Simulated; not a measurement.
# CO on Ag(111): change of the work function, part 3 of 5

How does CO on the fcc site change the work function of Ag(111) as the layer fills?

Plane-wave DFT, PBEsol, built-in PAW (the session's first sound run).

So far, work function, upper face (eV): step 2 (the clean slab) 4.57; step 3 (38 atoms, coverage 0.111 ML, cell 3x3) 4.71.

### 4. Adsorbate added, k-mesh 6×6×1, coverage 0.25 ML

System of this step: CO/Ag(111). The cell holds 18 atoms: 16 Ag, 1 C and 1 O. Its edges and angles: a = 5.784 Å, b = 5.784 Å, c = 27.559 Å, α = 90.0°, β = 90.0°, γ = 60.0°. Vacuum lies along c.

Another coverage, to see how the dipoles act on each other as their distance changes.

input.yaml reads:

```yaml
crystal:
  lattice:
    - [5.7841334702, 1.0e-10, 0.0]
    - [2.892066735, 5.0092065241, 0.0]
    - [0.0, 0.0, 27.5587936353]
  atoms:
    - { symbol: Ag, position: [0.0, 0.0, 0.3265745271] }
    - { symbol: Ag, position: [0.1666666667, 0.1666666667, 0.4122590688] }
    - { symbol: Ag, position: [0.3333333333, 0.3333333333, 0.4953043347] }
    - { symbol: Ag, position: [0.0, 0.0, 0.5787992095] }
    - { symbol: Ag, position: [0.0, 0.5, 0.3265745271] }
    - { symbol: Ag, position: [0.1666666667, 0.6666666667, 0.4122590688] }
    - { symbol: Ag, position: [0.3333333333, 0.8333333333, 0.4953043347] }
    - { symbol: Ag, position: [0.0, 0.5, 0.5787992095] }
    - { symbol: Ag, position: [0.5, 0.0, 0.3265745271] }
    - { symbol: Ag, position: [0.6666666667, 0.1666666667, 0.4122590688] }
    - { symbol: Ag, position: [0.8333333333, 0.3333333333, 0.4953043347] }
    - { symbol: Ag, position: [0.5, 0.0, 0.5787992095] }
    - { symbol: Ag, position: [0.5, 0.5, 0.3265745271] }
    - { symbol: Ag, position: [0.6666666667, 0.6666666667, 0.4122590688] }
    - { symbol: Ag, position: [0.8333333333, 0.8333333333, 0.4953043347] }
    - { symbol: Ag, position: [0.5, 0.5, 0.5787992095] }
    - { symbol: C, position: [0.1666666667, 0.1666666667, 0.6313336449] }
    - { symbol: O, position: [0.1666666667, 0.1666666667, 0.6734254729] }
kpoints:
  mp_grid: { grid: [6, 6, 1] }
hamiltonian:
  xc: pbesol
scf:
  occupations: { method: fermi_dirac, width: 0.1 }
  convergence: { dr2_threshold: 1.0e-08 }
efield:
  axis: 3
  dipole_correction: true
  ramp_position: 0.97
  ramp_width: 0.06
relax:
  f_tol: 0.02
  max_steps: 60
  constraints: [{ sites: [0, 1, 4, 5, 8, 9, 12, 13] }]
output:
  bader: true
  dos: { projected: true, e_range: [-8, 4] }
  write_potential: true
  write_density: true
  volumetric_format: npy
  elf: true
```

Command:

```sh
dft run input.yaml --threads 4 --pin off --max-ram 12288MiB --backend cpu --events-out ev --progress --plain --runs-dir out
```

Numbers of over 12 decimals in the logs are rounded to 6 here.

Output:

```text
[...]
Crystal: 18 atoms, lattice volume = 798.486 Å³
Basis set: ecut = 420 eV, 15633 PW (Γ), exchange–correlation on 80×80×384 points (8 copies of the dense FFT grid, shifted against one another)
Bands: 189, of which v1, the nominal top of the filled ones, is band 157 counted from 1 (156 counted from 0)
Symmetry: 6 space group operations
[...]
k-points: 7 of 36 (time reversal used)
[...]
SCF iter   1: F=—  HF=-121158.294181 eV  |F-HF|=—  |Δ(HF+E_count)|=         —  Δρ=6.94e-3  dr2=1.11e0  ethr=1.77e-3  p=-0.167 e·Å  D=-3.79e-2 V/Å  ΔV_dip=1.04 eV  dr2_dipole=2.06e-1  V_vac-E_F(+/−)=5.55/4.50 eV  ⟨swp⟩=7.6  Hψ=5677  notcnv=0  defer=87
[...]
SCF iter  10: F=-121158.159584 eV  HF=-121158.159584 eV  |F-HF|=1.86e-8  |Δ(HF+E_count)|=   1.46e-7  Δρ=3.84e-7  dr2=1.18e-9  ethr=3.18e-12  p=-0.057 e·Å  D=-1.28e-2 V/Å  ΔV_dip=0.35 eV  dr2_dipole=1.43e-10  V_vac-E_F(+/−)=4.94/4.59 eV  ⟨swp⟩=9.0  Hψ=8182  notcnv=0
SCF 1 converged in 10 iterations: F = -121158.159584 eV  dr2 = 1.18e-9
[...]
relax step   1: F+E_penalty+E_count = -121158.15958390 eV  Δ(F+E_penalty+E_count) = +0.000e0 eV  max|allowed force component| = 5.608e-1 eV/Å  Δτ_max = 0.0000 Å  (10 SCF iters, accepted)
[...]
SCF iter   9: F=-121158.203083 eV  HF=-121158.203083 eV  |F-HF|=1.07e-7  |Δ(HF+E_count)|=   4.97e-8  Δρ=6.71e-7  dr2=4.55e-9  ethr=3.18e-12  p=-0.060 e·Å  D=-1.37e-2 V/Å  ΔV_dip=0.38 eV  dr2_dipole=5.32e-10  V_vac-E_F(+/−)=4.97/4.59 eV  ⟨swp⟩=13.7  Hψ=8922  notcnv=0
SCF 2 converged in 9 iterations: F = -121158.203083 eV  dr2 = 4.55e-9
relax step   2: F+E_penalty+E_count = -121158.20308336 eV  Δ(F+E_penalty+E_count) = -4.350e-2 eV  max|allowed force component| = 2.368e-1 eV/Å  Δτ_max = 0.1030 Å  (9 SCF iters, accepted)
SCF iter   1: F=—  HF=-121158.208970 eV  |F-HF|=—  |Δ(HF+E_count)|=         —  Δρ=5.91e-4  dr2=2.48e-3  ethr=1.46e-5  p=-0.060 e·Å  D=-1.37e-2 V/Å  ΔV_dip=0.38 eV  dr2_dipole=2.44e-4  V_vac-E_F(+/−)=4.96/4.59 eV  ⟨swp⟩=3.0  Hψ=2472  notcnv=0  defer=125
[...]
SCF iter   8: F=-121158.208721 eV  HF=-121158.208721 eV  |F-HF|=3.99e-8  |Δ(HF+E_count)|=   1.48e-7  Δρ=2.97e-7  dr2=1.14e-9  ethr=3.18e-12  p=-0.058 e·Å  D=-1.32e-2 V/Å  ΔV_dip=0.36 eV  dr2_dipole=3.51e-11  V_vac-E_F(+/−)=4.95/4.59 eV  ⟨swp⟩=12.1  Hψ=8574  notcnv=0
SCF 3 converged in 8 iterations: F = -121158.208721 eV  dr2 = 1.14e-9
relax step   3: F+E_penalty+E_count = -121158.20872117 eV  Δ(F+E_penalty+E_count) = -5.638e-3 eV  max|allowed force component| = 2.147e-1 eV/Å  Δτ_max = 0.0240 Å  (8 SCF iters, accepted)
[...]
relax step   4: F+E_penalty+E_count = -121158.20796571 eV  Δ(F+E_penalty+E_count) = +7.555e-4 eV  max|allowed force component| = 6.834e-1 eV/Å  Δτ_max = 0.0320 Å  (8 SCF iters, rejected (line search))
[...]
relax step   5: F+E_penalty+E_count = -121158.21027719 eV  Δ(F+E_penalty+E_count) = -1.556e-3 eV  max|allowed force component| = 3.458e-2 eV/Å  Δτ_max = 0.0156 Å  (8 SCF iters, accepted)
SCF iter   1: F=—  HF=-121158.210042 eV  |F-HF|=—  |Δ(HF+E_count)|=         —  Δρ=6.11e-4  dr2=1.03e-3  ethr=7.04e-6  p=-0.055 e·Å  D=-1.24e-2 V/Å  ΔV_dip=0.34 eV  dr2_dipole=3.29e-5  V_vac-E_F(+/−)=4.93/4.59 eV  ⟨swp⟩=3.0  Hψ=2338  notcnv=0  defer=75
[...]
SCF iter   7: F=-121158.210461 eV  HF=-121158.210461 eV  |F-HF|=4.63e-8  |Δ(HF+E_count)|=   1.83e-7  Δρ=3.23e-7  dr2=1.28e-9  ethr=3.18e-12  p=-0.054 e·Å  D=-1.22e-2 V/Å  ΔV_dip=0.33 eV  dr2_dipole=2.02e-10  V_vac-E_F(+/−)=4.92/4.59 eV  ⟨swp⟩=11.0  Hψ=8395  notcnv=0
SCF 6 converged in 7 iterations: F = -121158.210461 eV  dr2 = 1.28e-9
relax step   6: F+E_penalty+E_count = -121158.21046073 eV  Δ(F+E_penalty+E_count) = -1.835e-4 eV  max|allowed force component| = 1.730e-3 eV/Å  Δτ_max = 0.0105 Å  (7 SCF iters, accepted)
[...]
SCF converged after 7 iterations
Free energy (F): -121158.210461 eV
[...]
Internal energy: -121158.024027 eV  (E = F + TS)
E sigma→0 (E₀):  -121158.117244 eV
Entropy (-TS):   -0.186433 eV (-10.357 meV/atom)
Fermi energy:    3.039399 eV
Dipole field:    D = -0.012161 V/Å  (p = -0.053661 e·Å, saw-weighted, corrected)
Work function:   Φ+ = 4.9236 eV   Φ− = 4.5884 eV
[...]
--- Forces (eV/Å), atoms counted from 1 ---
  atom   1  Ag     0.02109525     0.01217935     0.16127020
  atom   2  Ag     0.00000000    -0.00000000    -0.21547776
  atom   3  Ag     0.00012668     0.00007314    -0.00003222
  atom   4  Ag     0.00036270     0.00020940     0.00008663
  atom   5  Ag     0.00000000    -0.02435870     0.16127020
  atom   6  Ag    -0.04286491     0.02474807    -0.14716504
  atom   7  Ag     0.00000000    -0.00014628    -0.00003222
  atom   8  Ag     0.00000000    -0.00041880     0.00008663
  atom   9  Ag    -0.02109525     0.01217935     0.16127020
  atom  10  Ag     0.00000000    -0.04949614    -0.14716504
  atom  11  Ag    -0.00012668     0.00007314    -0.00003222
  atom  12  Ag    -0.00036270     0.00020940     0.00008663
  atom  13  Ag    -0.00000000     0.00000000     0.17044013
  atom  14  Ag     0.04286491     0.02474807    -0.14716504
  atom  15  Ag    -0.00000000     0.00000000     0.00065683
  atom  16  Ag    -0.00000000     0.00000000     0.00034264
  atom  17  C     -0.00000000     0.00000000    -0.00015859
  atom  18  O     -0.00000000     0.00000000     0.00173011
  max |Σ_I F_I| component: 1.21e-5 eV/Å
--- Band table (eV; the first three rows and the last of 7) ---
  k-point 0: bands = [... 153 lower, 2.9205, 2.9205, 3.0777, 3.4968, 3.6425, 3.6425, 4.0707, 4.0963, ... 28 higher]
  k-point 1: bands = [... 153 lower, 2.2731, 2.6418, 2.7642, 3.0079, 3.3521, 3.4904, 3.6115, 4.1524, ... 28 higher]
  k-point 2: bands = [... 153 lower, 1.5127, 2.5021, 2.6098, 2.7124, 3.1810, 3.2206, 3.9443, 4.2332, ... 28 higher]
  k-point 6: bands = [... 153 lower, 0.5313, 1.2919, 2.0141, 2.0479, 3.1659, 3.7853, 4.0911, 5.3439, ... 28 higher]
--- Relaxed structure (6 steps of the walk, 5 accepted, 0 SCFs on fresh bases) ---
  F+E_penalty+E_count = -121158.21046073 eV   max|allowed force component| = 1.730e-3 eV/Å
  atoms:
    - { symbol: Ag, position: [-3.0839528465400098e-18, -3.0839528465400105e-18, 0.326575] }
    - { symbol: Ag, position: [0.166667, 0.166667, 0.4122590688] }
    - { symbol: Ag, position: [0.332487, 0.332487, 0.495133] }
    - { symbol: Ag, position: [-0.00213397, -0.00213397, 0.580854] }
    - { symbol: Ag, position: [2.7755575615628914e-17, 0.5, 0.326575] }
    - { symbol: Ag, position: [0.166667, 0.666667, 0.4122590688] }
    - { symbol: Ag, position: [0.332487, 0.835026, 0.495133] }
    - { symbol: Ag, position: [-0.00213397, 0.504268, 0.580854] }
    - { symbol: Ag, position: [0.5, -3.0839528465400098e-18, 0.326575] }
    - { symbol: Ag, position: [0.666667, 0.166667, 0.4122590688] }
    - { symbol: Ag, position: [0.835026, 0.332487, 0.495133] }
    - { symbol: Ag, position: [0.504268, -0.00213397, 0.580854] }
    - { symbol: Ag, position: [0.5, 0.5, 0.326575] }
    - { symbol: Ag, position: [0.666667, 0.666667, 0.4122590688] }
    - { symbol: Ag, position: [0.833333, 0.833333, 0.497335] }
    - { symbol: Ag, position: [0.5, 0.5, 0.577195] }
    - { symbol: C, position: [0.166667, 0.166667, 0.635780] }
    - { symbol: O, position: [0.166667, 0.166667, 0.677939] }
--- Bader charges: 18 sites ---
  site symbol  charge [e]  shift [e]
     0     Ag     -0.0207     0.0000
     1     Ag      0.0194     0.0000
     2     Ag      0.0015     0.0000
     3     Ag      0.0708     0.0011
     4     Ag     -0.0207     0.0000
     5     Ag      0.0187     0.0000
     6     Ag      0.0015     0.0000
     7     Ag      0.0708     0.0011
     8     Ag     -0.0207     0.0000
     9     Ag      0.0187     0.0000
    10     Ag      0.0015     0.0000
    11     Ag      0.0708     0.0011
    12     Ag     -0.0178     0.0000
    13     Ag      0.0187     0.0000
    14     Ag      0.0049     0.0000
    15     Ag     -0.0110     0.0000
    16      C      0.8574     0.0017
    17      O     -1.0638     0.0049
  estimated error of the sums over rays = 2.7e-4 e
```

It took 3.5 min on 4 threads of Arm Neoverse V1, shared host; peak memory 3.5 GiB; 14 min of CPU time.

Relaxation path:

```csv
step,energy less that of the first step (eV),largest force component (eV/Å)
1,0.0000,0.5608
2,-0.0435,0.2368
3,-0.0491,0.2147
4,-0.0484,0.6834
5,-0.0507,0.0346
6,-0.0509,0.0017
```

Relaxation step 4 was tried and not accepted.

The run keeps the 6 symmetry operations that it works with, so distortions that break them were not tested.

The atoms that moved most (Å):

```csv
atom,dx,dy,dz,length
O18,0.000,0.000,0.124,0.124
C17,0.000,0.000,0.123,0.123
Ag8,0.000,0.021,0.057,0.061
Ag12,0.019,-0.011,0.057,0.061
Ag4,-0.019,-0.011,0.057,0.061
Ag15,0.000,0.000,0.056,0.056
Ag16,0.000,0.000,-0.044,0.044
Ag7,0.000,0.008,-0.005,0.010
```

The relaxed structure:

```
Ag C O
1.0
     5.78413    0.00000    0.00000
     2.89207    5.00921    0.00000
     0.00000    0.00000   27.55879
Ag C O
16 1 1
Direct
  0.00000 0.00000 0.32657
  0.16667 0.16667 0.41226
  0.33249 0.33249 0.49513
  0.99787 0.99787 0.58085
  0.00000 0.50000 0.32657
  0.16667 0.66667 0.41226
  0.33249 0.83503 0.49513
  0.99787 0.50427 0.58085
  0.50000 0.00000 0.32657
  0.66667 0.16667 0.41226
  0.83503 0.33249 0.49513
  0.50427 0.99787 0.58085
  0.50000 0.50000 0.32657
  0.66667 0.66667 0.41226
  0.83333 0.83333 0.49733
  0.50000 0.50000 0.57719
  0.16667 0.16667 0.63578
  0.16667 0.16667 0.67794
```

This step gave:

* energy at zero smearing: -121158.1172 eV
* work function, upper face: 4.924 eV
* work function, lower face: 4.588 eV
* dipole along the normal: -0.05366 e·Å
* step between the vacuum levels: 0.3351 eV

The density of states has structure finer than the step of the table below, so its rows give means over 0.25 eV, whole bins alone (the curve runs from -8 to 1.98 eV). Peaks (eV: height): -7.310: 76.3, -4.780: 79.6, -4.600: 95.6, -4.450: 80.0, -4.150: 76.3, -3.910: 80.5, -2.890: 79.6.

The density of states by energy, zero at the Fermi level; means over each step:

```csv
energy (eV),density of states (states/eV a cell)
-7.75,6.97
-7.50,1.54
-7.25,10.4
-7.00,1.39
-6.75,1.52
-6.50,3.21
-6.25,15.0
-6.00,40.9
-5.75,47.8
-5.50,38.7
-5.25,40.3
-5.00,36.0
-4.75,59.3
-4.50,62.1
-4.25,50.5
-4.00,49.4
-3.75,54.5
-3.50,52.8
-3.25,42.7
-3.00,57.8
-2.75,20.0
-2.50,2.32
-2.25,6.44
-2.00,2.45
-1.75,4.18
-1.50,4.23
-1.25,2.64
-1.00,5.33
-0.75,4.40
-0.50,5.01
-0.25,5.25
0.00,3.91
0.25,6.34
0.50,4.92
0.75,3.61
1.00,3.53
1.25,8.72
1.50,5.73
1.75,6.14
```

Projected DOS per atom over height of the atomic layer and energy from the Fermi level. Layers: Ag4 Ag4 Ag4 Ag4 C O from below.

Values in states/eV, 22 rows by 6 columns, each cell a mean:
```
0.1 0.2 0.1 0.2 0.8 0.4
0.2 0.2 0.2 0.2 1.0 0.5
0.1 0.2 0.1 0.1 0.4 0.2
0.2 0.2 0.1 0.2 0.5 0.3
0.2 0.2 0.2 0.2 0.3 0.2
0.3 0.3 0.3 0.2 0.2 0.1
0.3 0.2 0.2 0.3 0.2 0.1
0.2 0.2 0.2 0.2 0.1 0.1
0.2 0.2 0.2 0.1 0.1 0.0
0.3 0.2 0.3 0.3 0.2 0.1
2.0 2.2 2.0 0.8 0.1 0.0
3.6 3.2 3.2 2.7 0.1 0.1
4.0 2.3 2.9 3.2 0.1 0.1
3.8 2.5 2.1 3.5 0.0 0.2
3.4 3.6 3.6 3.9 0.1 0.4
2.1 2.2 2.3 2.5 0.1 0.2
2.5 2.6 1.9 2.6 0.1 0.3
1.1 3.4 3.8 2.2 0.1 0.2
0.1 0.6 0.6 0.3 0.0 0.0
0.0 0.1 0.1 0.0 0.0 0.0
0.0 0.1 0.1 0.3 3.2 4.4
0.0 0.0 0.0 0.3 0.9 2.2
```
Columns: height of the atomic layer (Å) from 9 to 18.7 (not evenly spaced); rows upwards: energy from the Fermi level (eV) from -7.96 to 1.95.

Electrostatic potential energy in the ca plane at fractional y = 0.167, with atoms of Ag and C and O within 0.2 Å of it. With pseudopotentials it is smooth inside the atoms' cores, unlike the true potential.

Ten even steps from '0' (-36 eV) to '9' (8 eV), each cell a mean:
```
54689988899875468885568899999999999999999999
54689988899875568885468999999999999999999999
77789864578887789987778999999999999999999999
88998620137998899998889999999999999999999999
99998400026999999999999999999999999999999999
99998510026999999999999999999999999999999999
88898742358988889998789999999999999999999999
65689987789876678986568999999999999999999999
54689998899864468875458999999999999999999999
65789987789875578986568888999999999999999999
88898742358988889998888646656999999999999999
99998510026999999999887100000699999999999999
99998400026899999999986000000599999999999999
88898620137998899998887313313899999999999999
77789865578887789987778878889999999999999999
```
Columns run along c (16.0 Å, from fractional 0.32 to 0.90 of the cell; values clipped at the 3rd and 97th percentile), rows up along a (5.8 Å). Atoms in or near the plane, at fractional coordinates: Ag at (0.41, 0.17), Ag at (0.41, 0.67), C at (0.64, 0.17), O at (0.68, 0.17).

Valence density in the ca plane at fractional y = 0.167, with atoms of Ag and C and O within 0.2 Å of it. It is the smooth field of the valence electrons, not physical close to the nuclei.

Ten steps, logarithmic in the rise over the least value, from '0' (0 e/Å³) to '9' (17 e/Å³), each cell a mean:
```
11122111244321234431110000000000000000000000
11122111244321234421000000000000000000000000
12344321223211123321000000000000000000000000
13688631111111111110000000000000000000000000
14799842111111111110000000000000000000000000
13799742111111111110000000000000000000000000
12466521122211122211000000000000000000000000
11233211234321234321000000000000000000000000
11111111245321234431100000000000000000000000
11233211234321123322111111000000000000000000
12466521122211112223333443100000000000000000
13799742111111111124455775200000000000000000
14799842111110011124556776300000000000000000
13688631111111111223445664200000000000000000
11344321223211123322222222000000000000000000
```
Columns run along c (16.0 Å, from fractional 0.37 to 0.95 of the cell), rows up along a (5.8 Å). Atoms in or near the plane, at fractional coordinates: Ag at (0.41, 0.17), Ag at (0.41, 0.67), C at (0.64, 0.17), O at (0.68, 0.17).

ELF in the ca plane at fractional y = 0.167, with atoms of Ag and C and O within 0.2 Å of it. It is the smooth field of the valence electrons, not physical close to the nuclei.

Values, 8 rows by 16 columns, each cell a mean:
```
0.33 0.18 0.17 0.18 0.25 0.29 0.19 0.32 0.20 0.13 0.22 0.06 0.00 0.00 0.00 0.00
0.22 0.18 0.37 0.29 0.20 0.20 0.18 0.22 0.16 0.03 0.01 0.00 0.00 0.00 0.00 0.00
0.19 0.20 0.64 0.47 0.19 0.17 0.18 0.21 0.17 0.04 0.00 0.00 0.00 0.00 0.00 0.00
0.21 0.18 0.39 0.30 0.19 0.19 0.18 0.22 0.16 0.03 0.00 0.00 0.00 0.00 0.00 0.00
0.33 0.18 0.17 0.18 0.25 0.29 0.19 0.32 0.19 0.12 0.19 0.06 0.00 0.00 0.00 0.00
0.22 0.17 0.37 0.29 0.20 0.21 0.17 0.19 0.54 0.58 0.73 0.25 0.01 0.00 0.00 0.00
0.20 0.20 0.64 0.47 0.19 0.18 0.14 0.20 0.63 0.58 0.76 0.38 0.01 0.00 0.00 0.00
0.21 0.18 0.39 0.30 0.19 0.20 0.16 0.19 0.57 0.60 0.75 0.27 0.01 0.00 0.00 0.00
```
Columns run along c (16.0 Å, from fractional 0.32 to 0.90 of the cell), rows up along a (5.8 Å). Atoms in or near the plane, at fractional coordinates: Ag at (0.41, 0.17), Ag at (0.41, 0.67), C at (0.64, 0.17), O at (0.68, 0.17).

The relaxation took 6 steps and lowered the energy by 0.051 eV; the largest force on the free atoms ends at 0.0017 eV/Å.

By hand: a sheet of dipoles makes a step −p/(ε₀A) in the electron's potential. With e/ε₀ = 180.95 V·Å, p = -0.05366 e·Å and A = 28.97 Å², that is −180.95 × (-0.05366) / 28.97 = +0.335 eV, and the two vacuum levels of the run differ by +0.335 eV.

The covered face has 4.92 eV, +0.36 eV against the clean one; the bare back face has moved by -0.00 eV, a measure of how thin the slab is.

### 5. The covered slab, k-mesh 6×6×1, coverage 0.5 ML

System of this step: CO/Ag(111). The cell holds 20 atoms: 16 Ag, 2 C and 2 O. Its edges and angles: a = 5.784 Å, b = 5.784 Å, c = 27.559 Å, α = 90.0°, β = 90.0°, γ = 60.0°. Vacuum lies along c.

Another coverage, to see how the dipoles act on each other as their distance changes.

input.yaml, as its differences from that of step 4:

```diff
@@ -23,3 +23,5 @@
     - { symbol: C, position: [0.1666666667, 0.1666666667, 0.6313336449] }
+    - { symbol: C, position: [0.6666666667, 0.1666666667, 0.6313336449] }
     - { symbol: O, position: [0.1666666667, 0.1666666667, 0.6734254729] }
+    - { symbol: O, position: [0.6666666667, 0.1666666667, 0.6734254729] }
 kpoints:
@@ -46,2 +48 @@
   volumetric_format: npy
-  elf: true
```

Output:

```text
[...]
Crystal: 20 atoms, lattice volume = 798.486 Å³
Basis set: ecut = 420 eV, 15633 PW (Γ), exchange–correlation on 80×80×384 points (8 copies of the dense FFT grid, shifted against one another)
Bands: 195, of which v1, the nominal top of the filled ones, is band 162 counted from 1 (161 counted from 0)
Symmetry: 4 space group operations
[...]
2     Ag     -0.0145     0.0000
     3     Ag      0.1312     0.0009
     4     Ag     -0.0201     0.0000
     5     Ag      0.0171     0.0000
     6     Ag      0.0019     0.0000
     7     Ag      0.0804     0.0012
[...]
16      C      0.8733     0.0027
    17      C      0.8733     0.0027
    18      O     -1.0643     0.0049
    19      O     -1.0643     0.0049
  estimated error of the sums over rays = 3.5e-4 e
[key lines of the parts left out:]
SCF converged after 7 iterations
Free energy (F): -121963.815229 eV
Fermi energy:    3.189545 eV
Dipole field:    D = -0.023163 V/Å  (p = -0.102210 e·Å, saw-weighted, corrected)
Work function:   Φ+ = 5.2393 eV   Φ− = 4.6010 eV
```

Elapsed: 7.7 min, on 4 threads; peak memory 4.1 GiB.

Step by step:

```csv
step,energy less that of the first step (eV),largest force component (eV/Å)
1,0.0000,0.4793
2,-0.0865,0.4523
3,-0.1117,0.3563
4,-0.1234,0.0862
5,-0.1295,0.0508
6,-0.1328,0.1161
7,-0.1332,0.0135
```

Forces are held to the 4 operations that the run works with; a distortion that breaks them can't arise in this run.

The atoms that moved most (Å):

```csv
atom,dx,dy,dz,length
C18,0.000,0.257,0.203,0.328
C17,0.000,0.257,0.203,0.328
O20,0.000,0.202,0.200,0.284
O19,0.000,0.202,0.200,0.284
Ag4,0.000,-0.034,0.092,0.098
Ag12,0.000,-0.034,0.092,0.098
Ag8,0.000,0.036,0.022,0.042
Ag16,0.000,0.036,0.022,0.042
```

The relaxed structure:

```cif
data_structure
_symmetry_space_group_name_H-M 'P 1'
_symmetry_Int_Tables_number 1
_cell_length_a 5.7841
_cell_length_b 5.7841
_cell_length_c 27.5588
_cell_angle_alpha 90.000
_cell_angle_beta 90.000
_cell_angle_gamma 60.000
_cell_volume 798.49
loop_
_atom_site_label
_atom_site_type_symbol
_atom_site_fract_x
_atom_site_fract_y
_atom_site_fract_z
_atom_site_occupancy
Ag1 Ag 0.00000 0.00000 0.32657 1
Ag2 Ag 0.16667 0.16667 0.41226 1
Ag3 Ag 0.33376 0.33248 0.49517 1
Ag4 Ag 0.00339 0.99321 0.58215 1
Ag5 Ag 0.00000 0.50000 0.32657 1
Ag6 Ag 0.16667 0.66667 0.41226 1
Ag7 Ag 0.33258 0.83484 0.49676 1
Ag8 Ag 0.99638 0.50723 0.57960 1
Ag9 Ag 0.50000 0.00000 0.32657 1
Ag10 Ag 0.66667 0.16667 0.41226 1
Ag11 Ag 0.83376 0.33248 0.49517 1
Ag12 Ag 0.50339 0.99321 0.58215 1
Ag13 Ag 0.50000 0.50000 0.32657 1
Ag14 Ag 0.66667 0.66667 0.41226 1
Ag15 Ag 0.83258 0.83484 0.49676 1
Ag16 Ag 0.49638 0.50723 0.57960 1
C17 C 0.14104 0.21791 0.63872 1
C18 C 0.64104 0.21791 0.63872 1
O19 O 0.14647 0.20707 0.68067 1
O20 O 0.64647 0.20707 0.68067 1
```

The relaxation took 7 steps and lowered the energy by 0.13 eV; the largest force on the free atoms ends at 0.013 eV/Å.

The covered face has 5.24 eV, +0.67 eV against the clean one; the bare back face has moved by +0.01 eV, a measure of how thin the slab is.

(Part 3 of 5 ends here.)

[Logs are printed without paths, hosts, clocks, repeated set-up lines and the standing remarks that a program may print on its own settings, such as how far it seeks lower states.]

[Hosts, paths, dates, database ids (printed as entryN), source tags and the programs' standing remarks are cut or masked in the printed files.]

[Maps of the electrostatic potential energy from the program leave out the sawtooth potential of an applied field or a dipole correction, so their vacuum need not be flat; planar profiles and work functions include it.]

[The density of states shown here was stored with 400 of the rows of the run's finer table, so its peaks can read low, often by over a quarter, or be missed, and its means over a window can be off by a tenth or more.]
